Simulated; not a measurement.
# KF (Carobbiite, Fm-3m): thermal expansion under pressure

Aim: how pressure changes the thermal expansion of KF (Carobbiite).

Program: an electronic-structure code. Level of theory: DFT RPBE, scalar-relativistic, plane waves, PAW. Results are calculated unless marked as measured.

### Step 1. Set-up

It takes space group Fm-3m (No. 225, cubic). The conventional cell has a = 5.344 Å, b = 5.344 Å, c = 5.344 Å, α = 90.00°, β = 90.00°, γ = 90.00°. K has 6 F at 2.67 Å nearest. F has 6 K at 2.67 Å nearest. Farther neighbours and most contacts between anions are not listed.

### Step 2. A first coarse run

Before spending time, one coarse run tells the gap and the pressure of the starting cell.

input.yaml reads:

```yaml
crystal:
  lattice:
    - [0.0, 2.67185, 2.67185]
    - [2.67185, 0.0, 2.67185]
    - [2.67185, 2.67185, 0.0]
  atoms:
    - { symbol: K, position: [0.0, 0.0, 0.0] }
    - { symbol: F, position: [0.5, 0.5, 0.5] }
kpoints:
  mp_grid: { grid: [6, 6, 6] }
hamiltonian:
  xc: rpbe
scf:
  occupations: { method: gaussian, width: 0.1 }
output:
  forces: true
  stress: true
  eigenvalues: true
```

The run is started by

```sh
dft run input.yaml --threads 4 --pin off --max-ram 8192MiB --backend cpu --events-out ev --progress --plain --runs-dir out
```

Numbers of over 12 decimals in the logs are rounded to 6 here.

Log:

```text
Engine: dft, aarch64-unknown-linux-gnu
Pseudopotentials: kind: paw
Pseudopotential: K, paw, valence charge 9, recommended cutoff 420 eV (normal), K.paw
Pseudopotential: F, paw, valence charge 7, recommended cutoff 420 eV (normal), F.paw
Functional definition: RPBE
  parameter kappa = 0.804
  parameter beta = 0.066725
  exchange = rpbe_x(kappa = kappa, mu = beta*pi^2/3)
  correlation = pbe_c(beta = beta)
Crystal: 2 atoms, lattice volume = 38.148 Å³
Basis set: ecut = 420 eV, 725 PW (Γ), exchange–correlation on 54×54×54 points (8 copies of the dense FFT grid, shifted against one another)
Bands: 12, of which v1, the nominal top of the filled ones, is band 8 counted from 1 (7 counted from 0)
Symmetry: 48 space group operations
Space group: Fm-3m (ITA 225), of the structure as read, at distance tolerance 3.4e-5 Å
k-points: 16 of 216
Non-local potential: K, projectors of the file, l = 0: 3, l = 1: 2, l = 2: 2
Non-local potential: F, projectors of the file, l = 0: 2, l = 1: 2, l = 2: 1
PAW form: soft (Blöchl's): semilocal exchange-correlation on the pseudo side does not see the compensation charge
PAW frozen core: K, regenerated for the run's functional, and the local potential with it (the file was generated under x = pbe(κ = 0.804, μ = 0.219515), c = pbe(β = 0.066725))
PAW frozen core: F, regenerated for the run's functional, and the local potential with it (the file was generated under x = pbe(κ = 0.804, μ = 0.219515), c = pbe(β = 0.066725))
PAW one-centre angular grid: K, 110 points (default); XC on 64 Gauss nodes
PAW one-centre angular grid: F, 110 points (default); XC on 64 Gauss nodes
Initial density: superposition of atomic densities (neutral atoms: chi_scale 0, normalization atom), corrected by the library's trained network
Initial wavefunctions: pseudopotential atomic-orbital guess
Functional: x = rpbe, c = pbe(β = 0.066725)
SCF iter   1: F=—  HF=-2355.087399 eV  |F-HF|=—  |Δ(HF+E_count)|=         —  Δρ=5.64e-3  dr2=1.08e-2  ethr=1.77e-3  ⟨swp⟩=5.6  Hψ=1195  notcnv=0
preconditioner: auto → none  [insulator: Δε(μ)=6.607 eV  Ē_g=17.885 eV  σ=0.100 eV  W_gap=1.00  n_scr=14 (ndim 8)  ℏωp=22.5 eV  f_vac=0.122  D(μ)=0.00/eV (n_scr^D=0)  ε∞_Penn≈2.6]
SCF iter   2: F=—  HF=-2355.086514 eV  |F-HF|=—  |Δ(HF+E_count)|=   8.85e-4  Δρ=4.77e-3  dr2=4.21e-3  ethr=6.73e-5  ⟨swp⟩=2.0  Hψ=453  notcnv=0
SCF iter   3: F=—  HF=-2355.085370 eV  |F-HF|=—  |Δ(HF+E_count)|=   1.14e-3  Δρ=1.16e-3  dr2=2.21e-4  ethr=2.63e-5  ⟨swp⟩=2.0  Hψ=240  notcnv=0
SCF iter   4: F=—  HF=-2355.085407 eV  |F-HF|=—  |Δ(HF+E_count)|=   3.69e-5  Δρ=2.54e-4  dr2=2.15e-5  ethr=1.38e-6  ⟨swp⟩=2.0  Hψ=320  notcnv=0
SCF iter   5: F=—  HF=-2355.085386 eV  |F-HF|=—  |Δ(HF+E_count)|=   2.07e-5  Δρ=2.15e-5  dr2=1.01e-7  ethr=1.34e-7  ⟨swp⟩=2.0  Hψ=240  notcnv=0
SCF iter   6: F=-2355.085386 eV  HF=-2355.085386 eV  |F-HF|=1.25e-9  |Δ(HF+E_count)|=   6.50e-8  Δρ=5.74e-6  dr2=8.23e-9  ethr=6.25e-10  ⟨swp⟩=5.0  Hψ=913  notcnv=0
SCF 1 converged in 6 iterations: F = -2355.085386 eV  dr2 = 8.23e-9
  greatest PAW one-centre occupation: 0.988 electrons in one spin orbital (limit 2), on the K atom at site 0 (counted from 0), in its partial waves of l = 0
SCF converged after 6 iterations
Free energy (F): -2355.085386 eV
Harris-Foulkes:  -2355.085386 eV  (|F-HF|=1.25e-9)
Internal energy: -2355.085386 eV  (E = F + TS)
E sigma→0 (E₀):  -2355.085386 eV
Fermi energy:    4.947664 eV
--- Per-component energies (eV) ---
  E_band       = -122.851908
  E_kinetic    = 463.714440
  E_local      = -1111.743720  (includes V_loc(G=0)·N_el)
  E_nonlocal   = 84.089532
  E_hartree    = 402.352074
  E_xc         = -218.106268
  E_vxc        = -270.043877  (∫ρ·V_xc dr)
  E_paw        = -987.259471  (= ΣΔE_a)
  E_vpaw       = -93.572456  (= ΣTr[D̂ρ^β])
  E_aug_tail   = 0.002081  (compensation charges beyond the density's cutoff)
  E_ewald      = -988.061939
  E_core_change = -0.072114  (= ΣΔE_core)
  E_smearing   = -0.000000  (= −TS)
  E_closure    = -0.000000  (closes the sum)
  Σ components = -2355.085386   (vs F -2355.085386, Δ=0.00e0)
--- Forces (eV/Å), atoms counted from 1 ---
  atom   1  K     -0.00000000    -0.00000000    -0.00000000
  atom   2  F      0.00000000    -0.00000000     0.00000000
  max |Σ_I F_I| component: 4.75e-29 eV/Å
--- Stress (GPa, compression-positive) ---
        4.071221       0.000000       0.000000
        0.000000       4.071221      -0.000000
        0.000000       0.000000       4.071221
  P = ⅓ Tr σ = 4.0712 GPa (40.712 kbar)
--- Band table (eV; the first three rows and the last of 16) ---
  k-point 0: bands = [... 4 lower, -7.8249, 1.6894, 1.6894, 1.6894, 8.2043, 12.4713, 12.4713, 12.4713]
  k-point 1: bands = [... 4 lower, -7.8337, 1.4710, 1.6021, 1.6021, 8.9342, 12.1420, 12.8147, 12.8147]
  k-point 2: bands = [... 4 lower, -7.8511, 1.1000, 1.4333, 1.4333, 10.4536, 12.0108, 13.4920, 13.4920]
  k-point 15: bands = [... 4 lower, -7.9376, 1.3812, 1.5037, 1.5750, 10.8665, 12.5537, 12.7417, 15.1499]
```

Elapsed: 0.29 s, on 4 threads of Arm Neoverse V2, shared host; peak memory 0.26 GiB.

Reading the cycles: dr2 is the Hartree energy of the density residual (eV), the measure of convergence; HF is the Harris–Foulkes estimate of the energy, which meets the free energy F at convergence.

Numbers from this step:

| Property | Result |
| --- | --- |
| pressure | 4.071 GPa |
| gap on the k-mesh | 6.515 eV |
| volume per atom | 19.07 Å³ |

The start is under 4.1 GPa at this level and looks like an insulator or semiconductor on this mesh.

### Step 3. Relaxation

Phonons are second derivatives about a minimum, so cell and atoms are relaxed first, inside the symmetry of the start.

input.yaml, the sections that differ from step 2:

```yaml
kpoints:
  mp_grid: { grid: [8, 8, 8] }
scf:
  occupations: { method: gaussian, width: 0.02 }
relax:
  adjacent_minimum: "off"
  f_tol: 0.005
  max_steps: 80
  cell: { stress_tol: 0.05 }
# crystal, hamiltonian, output: as in step 2
```

Log:

```text
[...]
Crystal: 2 atoms, lattice volume = 38.148 Å³
Basis set: ecut = 420 eV, 725 PW (Γ), exchange–correlation on 54×54×54 points (8 copies of the dense FFT grid, shifted against one another)
Bands: 12, of which v1, the nominal top of the filled ones, is band 8 counted from 1 (7 counted from 0)
Symmetry: 48 space group operations
[...]
k-points: 29 of 512
[...]
SCF iter   1: F=—  HF=-2355.087457 eV  |F-HF|=—  |Δ(HF+E_count)|=         —  Δρ=5.67e-3  dr2=1.09e-2  ethr=1.77e-3  ⟨swp⟩=6.0  Hψ=2289  notcnv=0
[...]
SCF iter   6: F=-2355.085438 eV  HF=-2355.085438 eV  |F-HF|=9.00e-10  |Δ(HF+E_count)|=   5.72e-8  Δρ=6.09e-6  dr2=9.56e-9  ethr=6.25e-10  ⟨swp⟩=5.0  Hψ=1625  notcnv=0
SCF 1 converged in 6 iterations: F = -2355.085438 eV  dr2 = 9.56e-9
[...]
relax step   1: F+E_penalty+E_count = -2355.08543794 eV  Δ(F+E_penalty+E_count) = +0.000e0 eV  max|allowed force component| = 2.186e-29 eV/Å  Δτ_max = 0.0000 Å  P = +4.072 GPa  Ω = 38.148 Å³  (6 SCF iters, dr2 threshold 1.00e-7 eV, accepted)
Crystal: 2 atoms, lattice volume = 42.996 Å³
Basis set: ecut = 420 eV, 869 PW (Γ), exchange–correlation on 54×54×54 points (8 copies of the dense FFT grid, shifted against one another)
[...]
iter 1 solved again at ethr=2.51e-4 eV; its pass at ethr=3.10e-3 eV (dr2=4.02e-2 eV) is discarded
[...]
SCF iter   6: F=-2355.128292 eV  HF=-2355.128292 eV  |F-HF|=1.18e-8  |Δ(HF+E_count)|=   3.51e-6  Δρ=1.02e-5  dr2=3.22e-8  ethr=1.25e-9  ⟨swp⟩=6.5  Hψ=1734  notcnv=0
SCF 2 converged in 6 iterations: F = -2355.128292 eV  dr2 = 3.22e-8
relax step   2: F+E_penalty+E_count = -2355.12829246 eV  Δ(F+E_penalty+E_count) = -4.285e-2 eV  max|allowed force component| = 1.154e-29 eV/Å  Δτ_max = 0.0000 Å  P = -0.448 GPa  Ω = 42.996 Å³  energy of the carried Pulay correction = -7.309e-3 eV  (6 SCF iters, dr2 threshold 2.00e-7 eV, accepted)
Crystal: 2 atoms, lattice volume = 42.462 Å³
[...]
SCF iter   5: F=-2355.129854 eV  HF=-2355.129854 eV  |F-HF|=2.65e-8  |Δ(HF+E_count)|=   4.13e-7  Δρ=6.00e-6  dr2=8.46e-9  ethr=1.25e-9  ⟨swp⟩=5.0  Hψ=1491  notcnv=0
SCF 3 converged in 5 iterations: F = -2355.129854 eV  dr2 = 8.46e-9
relax step   3: F+E_penalty+E_count = -2355.12985387 eV  Δ(F+E_penalty+E_count) = -1.561e-3 eV  max|allowed force component| = 9.039e-30 eV/Å  Δτ_max = 0.0000 Å  P = -0.029 GPa  Ω = 42.462 Å³  energy of the carried Pulay correction = -6.546e-3 eV  (5 SCF iters, dr2 threshold 2.00e-7 eV, accepted)
[...]
relax step   4: F+E_penalty+E_count = -2355.14384246 eV  Δ(F+E_penalty+E_count) = -1.399e-2 eV  max|allowed force component| = 9.762e-30 eV/Å  Δτ_max = 0.0000 Å  P = +0.597 GPa  Ω = 42.462 Å³  stress off target by 5.97e-1 GPa  SCF on the basis re-selected at this cell (its energy is not comparable with the rows above)  (6 SCF iters)
[...]
relax step   5: F+E_penalty+E_count = -2355.14436849 eV  Δ(F+E_penalty+E_count) = -5.260e-4 eV  max|allowed force component| = 1.696e-29 eV/Å  Δτ_max = 0.0000 Å  P = +0.147 GPa  Ω = 43.219 Å³  energy of the carried Pulay correction = -1.217e-3 eV  (5 SCF iters, dr2 threshold 2.00e-7 eV, accepted)
[...]
relax step   6: F+E_penalty+E_count = -2355.14403541 eV  Δ(F+E_penalty+E_count) = +3.331e-4 eV  max|allowed force component| = 5.111e-30 eV/Å  Δτ_max = 0.0000 Å  P = +0.005 GPa  Ω = 43.471 Å³  energy of the carried Pulay correction = -1.670e-3 eV  (5 SCF iters, dr2 threshold 5.38e-8 eV, accepted)
[...]
SCF iter   6: F=-2355.145727 eV  HF=-2355.145727 eV  |F-HF|=2.87e-10  |Δ(HF+E_count)|=   2.69e-8  Δρ=3.06e-7  dr2=5.22e-12  ethr=1.00e-12  ⟨swp⟩=4.0  Hψ=1584  notcnv=0
SCF 7 converged in 6 iterations: F = -2355.145727 eV  dr2 = 5.22e-12
relax step   7: F+E_penalty+E_count = -2355.14572749 eV  Δ(F+E_penalty+E_count) = -1.692e-3 eV  max|allowed force component| = 1.509e-29 eV/Å  Δτ_max = 0.0000 Å  P = +0.029 GPa  Ω = 43.471 Å³  stress off target by 2.90e-2 GPa  SCF on the basis re-selected at this cell (its energy is not comparable with the rows above)  (6 SCF iters)
[...]
SCF converged after 6 iterations
Free energy (F): -2355.145727 eV
[...]
Internal energy: -2355.145727 eV  (E = F + TS)
E sigma→0 (E₀):  -2355.145727 eV
Fermi energy:    3.782595 eV
[...]
--- Stress (GPa, compression-positive) ---
        0.029002      -0.000000      -0.000000
       -0.000000       0.029002      -0.000000
       -0.000000      -0.000000       0.029002
  P = ⅓ Tr σ = 0.0290 GPa (0.290 kbar)
--- Band table (eV; the first three rows and the last of 29) ---
  k-point 0: bands = [... 4 lower, -9.1263, 0.8591, 0.8591, 0.8591, 6.7060, 11.2460, 11.2460, 11.2460]
  k-point 1: bands = [... 4 lower, -9.1304, 0.7505, 0.8220, 0.8220, 7.0853, 11.0346, 11.4197, 11.4197]
  k-point 2: bands = [... 4 lower, -9.1402, 0.5172, 0.7339, 0.7339, 8.0607, 10.7031, 11.8384, 11.8384]
  k-point 28: bands = [... 4 lower, -9.1919, 0.5537, 0.6814, 0.6814, 10.3477, 10.3477, 11.4408, 13.3537]
--- Relaxed structure (5 steps of the walk, 5 accepted, 2 SCFs on fresh bases) ---
  F+E_penalty+E_count = -2355.14572749 eV   max|allowed force component| = 1.509e-29 eV/Å   (the final SCF, on the basis selected at the relaxed cell)
  cell:  # Å, volume = 43.4715 Å³
    - [0, 2.790775, 2.790775]
    - [2.790775, 0, 2.790775]
    - [2.790775, 2.790775, 0]
  atoms:
    - { symbol: K, position: [0, 0, 0] }
    - { symbol: F, position: [0.5, 0.5, 0.5] }
```

Run time: 2.2 s. Hardware: 4 threads; peak memory 0.29 GiB.

Relaxation path:

```csv
step,energy less that of the first step (eV),largest force component (eV/Å),pressure (GPa),volume (Å³)
1,0.0000,0.0000,4.07,38.15
2,-0.0429,0.0000,-0.45,43.00
3,-0.0444,0.0000,-0.03,42.46
4*,-0.0584,0.0000,0.60,42.46
5,-0.0589,0.0000,0.15,43.22
6,-0.0586,0.0000,0.01,43.47
7*,-0.0603,0.0000,0.03,43.47
```

Relaxation steps marked * repeat the geometry before them on a plane-wave basis chosen anew for their cell, so energy and pressure can jump there.

Forces are held to the 48 operations that the run works with; a distortion that breaks them can't arise in this run.

```csv
"conventional cell, symmetrised",before,after,change
a (Å),5.344,5.582,+4.5 %
b (Å),5.344,5.582,+4.5 %
c (Å),5.344,5.582,+4.5 %
volume (Å³/atom),19.07,21.74,+14.0 %
```

Final coordinates:

```xyz
2
Lattice="0.0000 2.7908 2.7908 2.7908 0.0000 2.7908 2.7908 2.7908 0.0000" Properties=species:S:1:pos:R:3 pbc="T T T"
K     0.0000    0.0000    0.0000
F     2.7908    2.7908    2.7908
```

This step gave:

```
pressure          : 0.02900 GPa
gap on the k-mesh : 5.847 eV
volume per atom   : 21.74 Å³
```

The relaxation ends with a pressure of 0.03 GPa.

### Step 4. A second relaxation

The relaxation is run once more from where the first one ended, as the script does after a large change of volume or of the gap, with mesh and occupations reviewed.

input.yaml, the sections that differ from step 3:

```yaml
crystal:
  lattice:
    - [0.0, 2.7907747822, 2.7907747822]
    - [2.7907747822, 0.0, 2.7907747822]
    - [2.7907747822, 2.7907747822, 0.0]
  atoms:
    - { symbol: K, position: [0.0, 0.0, 0.0] }
    - { symbol: F, position: [0.5, 0.5, 0.5] }
output:
  forces: true
  stress: true
  eigenvalues: true
  write_density: true
  write_potential: true
  elf: true
  volumetric_format: npy
# kpoints, hamiltonian, scf, relax: as in step 3
```

Log:

```text
[...]
Crystal: 2 atoms, lattice volume = 43.471 Å³
Basis set: ecut = 420 eV, 869 PW (Γ), exchange–correlation on 54×54×54 points (8 copies of the dense FFT grid, shifted against one another)
Bands: 12, of which v1, the nominal top of the filled ones, is band 8 counted from 1 (7 counted from 0)
Symmetry: 48 space group operations
[...]
k-points: 29 of 512
[...]
SCF iter   1: F=—  HF=-2355.147816 eV  |F-HF|=—  |Δ(HF+E_count)|=         —  Δρ=5.12e-3  dr2=1.05e-2  ethr=1.77e-3  ⟨swp⟩=6.1  Hψ=2300  notcnv=0
[...]
SCF iter   6: F=-2355.145727 eV  HF=-2355.145727 eV  |F-HF|=7.99e-9  |Δ(HF+E_count)|=   4.41e-9  Δρ=4.45e-6  dr2=3.95e-9  ethr=6.25e-10  ⟨swp⟩=8.9  Hψ=2337  notcnv=0
SCF 1 converged in 6 iterations: F = -2355.145727 eV  dr2 = 3.95e-9
[...]
relax step   1: F+E_penalty+E_count = -2355.14572749 eV  Δ(F+E_penalty+E_count) = +0.000e0 eV  max|allowed force component| = 1.854e-29 eV/Å  Δτ_max = 0.0000 Å  P = +0.029 GPa  Ω = 43.471 Å³  (6 SCF iters, dr2 threshold 1.00e-7 eV, accepted)
[...]
SCF iter   1: F=—  HF=-2355.145723 eV  |F-HF|=—  |Δ(HF+E_count)|=         —  Δρ=1.16e-5  dr2=4.02e-8  ethr=9.55e-7  ⟨swp⟩=2.7  Hψ=3065  notcnv=0
eigensolver tolerance schedule: the retry pair's looser diagonalisation over-reported the residual by 3796.98 of it (diagonalisation noise at an unbounded share of the residual, at the tolerance the schedule requests for it); recorded, not acted on — ethr = c·dr2/N_el stays at c = 1.0e-1
[...]
SCF iter   2: F=—  HF=-2355.145728 eV  |F-HF|=—  |Δ(HF+E_count)|=   4.12e-6  Δρ=1.54e-5  dr2=6.77e-8  ethr=2.52e-10  ⟨swp⟩=2.7  Hψ=627  notcnv=0
[...]
SCF iter   7: F=-2355.145727 eV  HF=-2355.145727 eV  |F-HF|=5.46e-12  |Δ(HF+E_count)|=    0.00e0  Δρ=2.18e-7  dr2=1.40e-11  ethr=1.00e-12  ⟨swp⟩=4.0  Hψ=1363  notcnv=0
SCF 2 converged in 7 iterations: F = -2355.145727 eV  dr2 = 1.40e-11
relax step   2: F+E_penalty+E_count = -2355.14572749 eV  Δ(F+E_penalty+E_count) = -2.457e-9 eV  max|allowed force component| = 2.160e-29 eV/Å  Δτ_max = 0.0000 Å  P = +0.029 GPa  Ω = 43.471 Å³  stress off target by 2.90e-2 GPa  SCF on the basis re-selected at this cell (its energy is not comparable with the rows above)  (7 SCF iters)
[...]
SCF converged after 7 iterations
Free energy (F): -2355.145727 eV
[...]
Internal energy: -2355.145727 eV  (E = F + TS)
E sigma→0 (E₀):  -2355.145727 eV
Fermi energy:    3.782595 eV
[...]
--- Stress (GPa, compression-positive) ---
        0.028992      -0.000000       0.000000
       -0.000000       0.028992      -0.000000
        0.000000      -0.000000       0.028992
  P = ⅓ Tr σ = 0.0290 GPa (0.290 kbar)
--- Band table (eV; the first three rows and the last of 29) ---
  k-point 0: bands = [... 4 lower, -9.1263, 0.8591, 0.8591, 0.8591, 6.7060, 11.2460, 11.2460, 11.2460]
  k-point 1: bands = [... 4 lower, -9.1304, 0.7505, 0.8220, 0.8220, 7.0853, 11.0346, 11.4197, 11.4197]
  k-point 2: bands = [... 4 lower, -9.1402, 0.5172, 0.7339, 0.7339, 8.0607, 10.7031, 11.8384, 11.8384]
  k-point 28: bands = [... 4 lower, -9.1919, 0.5537, 0.6814, 0.6814, 10.3477, 10.3477, 11.4408, 13.3537]
--- Relaxed structure (1 steps of the walk, 1 accepted, 1 SCFs on fresh bases) ---
[...]
cell:  # Å, volume = 43.4715 Å³
    - [0.0, 2.7907747822, 2.7907747822]
    - [2.7907747822, 0.0, 2.7907747822]
    - [2.7907747822, 2.7907747822, 0.0]
  atoms:
    - { symbol: K, position: [0.0, 0.0, 0.0] }
    - { symbol: F, position: [0.5, 0.5, 0.5] }
```

Run time: 0.81 s. Hardware: 4 threads; peak memory 0.3 GiB.

Little changed from the start: no atom moved by 0.005 Å and no cell edge by 0.1 %.

Numbers from this step:

| Quantity | Value |
| --- | --- |
| pressure | 0.02899 GPa |

Valence density in the ac plane of the conventional cell at fractional y = 0.000, with atoms of K and F within 0.2 Å of it. It is the smooth field of the valence electrons, not physical close to the nuclei.

Ten steps, logarithmic in the rise over the least value, from '0' (0 e/Å³) to '9' (11 e/Å³), each cell a mean:
```
764113798521367
652002455310145
220000121100012
100000111000001
321001343200013
752013676520146
974125777631269
973114777531258
542003565410135
210000222100011
110000011000001
431001233100024
763112576410256
774114799521367
```
Columns run along a (5.6 Å), rows up along c (5.6 Å), edges of the conventional cell, whose origin can differ from the input's. Atoms in or near the plane, at fractional coordinates: K at (0.00, 0.00), K at (0.50, 0.50), F at (0.50, 0.00), F at (0.00, 0.50).

ELF in the ac plane of the conventional cell at fractional y = 0.000, with atoms of K and F within 0.2 Å of it. It is the smooth field of the valence electrons, not physical close to the nuclei.

Values, 14 rows by 15 columns, each cell a mean:
```
0.76 0.86 0.74 0.19 0.17 0.63 0.78 0.69 0.76 0.75 0.37 0.07 0.52 0.85 0.80
0.85 0.81 0.55 0.09 0.11 0.47 0.70 0.76 0.74 0.60 0.25 0.04 0.33 0.73 0.84
0.44 0.33 0.13 0.02 0.04 0.16 0.27 0.33 0.30 0.21 0.07 0.01 0.07 0.26 0.41
0.10 0.07 0.04 0.01 0.01 0.03 0.08 0.12 0.11 0.06 0.02 0.01 0.02 0.06 0.09
0.56 0.47 0.28 0.06 0.05 0.32 0.59 0.69 0.65 0.47 0.15 0.02 0.15 0.39 0.53
0.78 0.76 0.54 0.12 0.16 0.68 0.86 0.85 0.85 0.80 0.39 0.05 0.34 0.70 0.79
0.59 0.78 0.64 0.15 0.24 0.78 0.84 0.67 0.76 0.85 0.52 0.08 0.42 0.77 0.70
0.70 0.79 0.61 0.14 0.22 0.75 0.85 0.75 0.81 0.85 0.48 0.07 0.40 0.75 0.74
0.76 0.69 0.45 0.09 0.12 0.57 0.81 0.85 0.84 0.73 0.29 0.04 0.28 0.61 0.74
0.33 0.26 0.14 0.03 0.03 0.16 0.34 0.44 0.40 0.24 0.06 0.01 0.09 0.22 0.31
0.13 0.09 0.04 0.01 0.01 0.04 0.07 0.10 0.09 0.06 0.02 0.01 0.02 0.06 0.11
0.69 0.58 0.31 0.05 0.06 0.28 0.47 0.56 0.53 0.39 0.15 0.02 0.15 0.48 0.66
0.84 0.85 0.65 0.14 0.13 0.56 0.77 0.78 0.78 0.69 0.32 0.05 0.42 0.82 0.86
0.67 0.84 0.77 0.21 0.17 0.66 0.78 0.59 0.70 0.76 0.39 0.08 0.55 0.86 0.76
```
Columns run along a (5.6 Å), rows up along c (5.6 Å), edges of the conventional cell, whose origin can differ from the input's. Atoms in or near the plane, at fractional coordinates: K at (0.00, 0.00), K at (0.50, 0.50), F at (0.50, 0.00), F at (0.00, 0.50).

Electrostatic potential energy in the ac plane of the conventional cell at fractional y = 0.000, with atoms of K and F within 0.2 Å of it. With pseudopotentials it is smooth inside the atoms' cores, unlike the true potential.

Ten even steps from '_' (-43 eV) to '@' (8 eV), each cell a mean:
```
__::**@@@@@@==..::##@@@@%%==__
--++%%@@@@@@@@##%%@@@@@@%%##==
%%%%@@@@@@@@@@@@@@@@@@@@@@@@%%
@@@@@@@@@@@@@@@@@@@@@@@@@@@@@@
@@@@@@@@@@%%##**##%%@@@@@@@@@@
==##@@@@@@##--..::++%%@@@@@@++
__--@@@@%%++..____--%%@@@@**..
..==@@@@%%**..____==%%@@@@##::
##@@@@@@@@%%++--==##%%@@@@@@%%
@@@@@@@@@@@@%%%%%%@@@@@@@@@@@@
@@@@@@@@@@@@@@@@@@@@@@@@@@@@@@
**##%%@@@@@@@@@@@@@@@@@@@@%%##
..--##@@@@@@##==++@@@@@@%%++::
__..**%%@@@@--__..##@@@@##--__
```
Columns run along a (5.6 Å; values clipped at the 3rd and 97th percentile), rows up along c (5.6 Å), edges of the conventional cell, whose origin can differ from the input's. Atoms in or near the plane, at fractional coordinates: K at (0.00, 0.00), K at (0.50, 0.50), F at (0.50, 0.00), F at (0.00, 0.50).

(Continued in part 2 of 3.)

[Logs are printed without paths, hosts, clocks, repeated set-up lines and the standing remarks that a program may print on its own settings, such as how far it seeks lower states.]

[Hosts, paths, dates, database ids (printed as entryN), source tags and the programs' standing remarks are cut or masked in the printed files.]

[A step with changed settings may run another functional than the one named; its input shows which.]
